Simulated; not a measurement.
# Calculated records

### 6-layer 1T-PtSSe (AA) in a perpendicular field

The cell holds 18 atoms: 6 Se, 6 Pt and 6 S. Its edges and angles: a = 3.668 Å, b = 3.668 Å, c = 44.266 Å, α = 90.0°, β = 90.0°, γ = 120.0°. Regions: layer 1: 1T-PtSSe, 3 atoms (1 Se, 1 Pt and 1 S); layer 2: 1T-PtSSe, 3 atoms (1 Se, 1 Pt and 1 S); layer 3: 1T-PtSSe, 3 atoms (1 Se, 1 Pt and 1 S); layer 4: 1T-PtSSe, 3 atoms (1 Se, 1 Pt and 1 S); layer 5: 1T-PtSSe, 3 atoms (1 Se, 1 Pt and 1 S); layer 6: 1T-PtSSe, 3 atoms (1 Se, 1 Pt and 1 S). Vacuum lies along c.

```
method                                     : plane-wave DFT, PBE-D3(BJ), built-in PAW (and 1 further level or step)
program                                    : unnamed code
settings of one run                        : cutoff 420 eV, 18×18×1 k-mesh, Fermi-Dirac occupations, smearing width 0.02585 eV, 6 layers, stack 6-layer 1T-PtSSe (AA), PAW set soft 2
cost                                       : 6 runs, 1.6 h in all on 4 threads of Arm Neoverse N1, shared host (the runs of this entry)
notes                                      : The program’s warnings: xc potential rough in thin density. There is no gap over 0.03 eV, with or without the field. The main runs have no spin polarisation; a magnetic state could lie lower and would change these results. Spin-orbit coupling is left out, which matters for the bands of elements this heavy.
gap without field                          : none
work function, upper face                  : 5.66 eV
step between the vacuum levels             : 1.30 eV
equivalent conductor thickness, atoms held : 28.2 Å
```

The induced dipole equals that of a perfect conductor 28.20 Å thick, while the outer atoms lie 26.27 Å apart. The two faces differ: the vacuum level above lies 1.30 eV higher than the one below.

[Logs are printed without paths, hosts, clocks, repeated set-up lines and the standing remarks that a program may print on its own settings, such as how far it seeks lower states.]

[Hosts, paths, dates, database ids (printed as entryN), source tags and the programs' standing remarks are cut or masked in the printed files.]

[Maps of the electrostatic potential energy from the program leave out the sawtooth potential of an applied field or a dipole correction, so their vacuum need not be flat; planar profiles and work functions include it.]
